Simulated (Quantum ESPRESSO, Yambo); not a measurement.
# Excitons of GeH (chair-type functionalised monolayer) on ever denser meshes, part 4 of 4

Wanted: excitons and ε₂ of GeH (chair-type functionalised monolayer), with cost.

Quantum ESPRESSO 7.5 and Yambo 5.3.0; PBE and many-body steps on it, plane waves. Known limits of the many-body steps: not at the basis limit; no spin-orbit coupling; bindings not settled in the k mesh.

So far. Step 16 (Empty states on the mesh, 15×15×1 mesh, 52 bands): On this mesh the gap is 1.008 eV. Step 18 (k mesh (15×15×1)): The lowest state lies at 1.566 eV, 0.574 eV under the direct gap.

### Step 18. k mesh (15×15×1) (continued)

Level of this step: Bethe-Salpeter equation on PBE with a scissors shift, plane waves, norm-conserving pseudopotentials (Yambo).

Sheet polarisability (bohr); field along x; broadening 0.1 eV; transition window only. Limits: finite bands, cutoff and mesh; no spin-orbit coupling; exciton not shown settled in the k mesh. Table of Im polarisability of the sheet by photon energy; read off at these points:

```
photon energy (eV)    BSE  no electron-hole interaction
              0.00  0.160                        0.0746
              0.15  0.187                        0.0827
              0.25  0.210                        0.0889
              0.40  0.253                        0.0999
              0.55  0.313                         0.113
              0.70  0.401                         0.131
              0.80  0.487                         0.144
              0.95  0.690                         0.171
              1.10   1.09                         0.207
              1.20   1.62                         0.240
              1.35   3.78                         0.310
              1.50   14.1                         0.426
              1.55   19.6                         0.483
              1.60   18.1                         0.554
              1.75   5.27                         0.928
              1.90   3.05                          2.01
              2.05   4.35                          6.95
              2.15   9.17                          12.3
              2.25   14.3                          5.87
              2.30   10.5                          3.87
              2.45   3.60                          1.93
              2.55   2.78                          1.91
              2.70   3.54                          3.71
              2.85   6.87                          11.0
              2.95   12.0                          6.05
              3.05   17.3                          2.84
              3.10   13.6                          2.23
              3.25   11.2                          1.78
              3.40   20.0                          2.72
              3.50   29.2                          3.36
              3.65   12.6                          8.19
              3.80   6.34                          7.83
              3.90   4.09                          4.48
              4.05   2.78                          5.00
              4.20   3.76                          10.3
              4.30   3.34                          13.1
              4.45   2.29                          19.7
              4.60   1.07                          12.9
              4.75  0.745                          11.6
              4.85  0.834                          11.7
              5.00  0.701                          13.2
```

The window of bands is narrower than in the first exciton run, so this row is not like for like with it.

### Step 19. The runs together

```
                                   run     mesh  transitions  broadening (eV)  direct gap (eV)  lowest state (eV)  binding (eV)  tallest peak (eV)  height
                              excitons    6×6×1          540              0.1            2.140              1.350         0.790               1.35    88.5
                      levels from G0W0    6×6×1          108              0.1            2.140              1.353         0.787               1.35    86.8
            triplet (no exchange term)    6×6×1          108              0.1            2.140              1.316         0.824                  -       -
                   beyond Tamm-Dancoff    6×6×1          108              0.1            2.140              1.351         0.789               1.35    83.7
                 finite momentum (q 2)    6×6×1           72              0.1                -              1.854             -                  -       -
                 finite momentum (q 3)    6×6×1           72              0.1                -              2.364             -               4.70   0.338
RPA with local fields (no direct term)    6×6×1          540              0.1            2.140                  -             -               2.15    72.2
                        k mesh (9×9×1)    9×9×1         1215              0.1            2.140              1.409         0.731               1.40    42.5
                      k mesh (15×15×1)  15×15×1          450              0.1            2.140              1.566         0.574               3.50    29.2
```

### Step 20. Outcome

* excitons: lowest state 1.350 eV (not settled in the k mesh)
* levels from G0W0: lowest state 1.353 eV (not settled in the k mesh)
* triplet (no exchange term): lowest state 1.316 eV (not settled in the k mesh)
* beyond Tamm-Dancoff: lowest state 1.351 eV (not settled in the k mesh)
* finite momentum (q 2): lowest state 1.854 eV (not settled in the k mesh)
* finite momentum (q 3): lowest state 2.364 eV (not settled in the k mesh)
* RPA with local fields (no direct term): tallest peak 2.1 eV
* k mesh (9×9×1): lowest state 1.409 eV (not settled in the k mesh)
* k mesh (15×15×1): lowest state 1.566 eV (not settled in the k mesh)

In words: On the 6×6×1 mesh the lowest exciton lies at 1.350 eV, 0.790 eV below the direct gap. Levels from G0W0, against «excitons (6×6×1)»: the lowest state stays within 0.01 eV (keys changed: BSEBands, BEnRange, KfnQP_E, BEnSteps and the band window). Triplet (no exchange term), against «excitons (6×6×1)»: the lowest state moves by −0.034 eV (keys changed: BSEBands, BSENGexx, BEnRange, BEnSteps and the band window). Triplets are dark. Beyond Tamm-Dancoff, against «excitons (6×6×1)»: the lowest state stays within 0.01 eV (keys changed: BSEBands, BSEmod, BEnRange, BEnSteps and the band window). Finite momentum (q 2), against «excitons (6×6×1)»: the lowest state moves by +0.505 eV (keys changed: BSEBands, BSEQptR, BEnRange, BEnSteps and the band window). Finite momentum (q 3), against «excitons (6×6×1)»: the lowest state moves by +1.014 eV (keys changed: BSEBands, BSEQptR, BEnRange, BEnSteps and the band window). RPA with local fields (no direct term), against «excitons (6×6×1)»: the tallest peak goes from 1.35 eV to 2.15 eV (keys changed: BSKmod, BSSmod and BSHayTrs). k mesh (9×9×1), against «excitons (6×6×1)»: the lowest state moves by +0.059 eV (keys changed: BndsRnXs, NGsBlkXs, BSENGBlk, BEnRange, BEnSteps and the mesh). k mesh (15×15×1), against «k mesh (9×9×1)»: the lowest state moves by +0.157 eV (keys changed: BSEBands, BEnRange, BEnSteps, the mesh and the band window). A rigid shift treats all transitions alike. In the G0W0 table the openings from the upper filled bands to the empty bands at the same k run from +1.13 to +1.79 eV (median +1.41), where the shift is +1.13 eV, so peaks stand off by such differences. Lines within a few meV of each other can be one level split by numerical noise, or distinct levels. Screening is static and electronic alone, and only transitions inside the band window count. The many-body steps are scalar-relativistic: spin-orbit coupling is not in them.

[Paths, hosts, dates, memory and timing lines, banners, echoed tables and standing remarks are left out of the program output.]

[Logs are printed without paths, hosts, clocks, repeated set-up lines and the standing remarks that a program may print on its own settings, such as how far it seeks lower states.]

[Runs of the session that timed out or met a known fault of the program may be left out.]

[Hosts, paths, dates, database ids (printed as entryN), source tags and the programs' standing remarks are cut or masked in the printed files.]
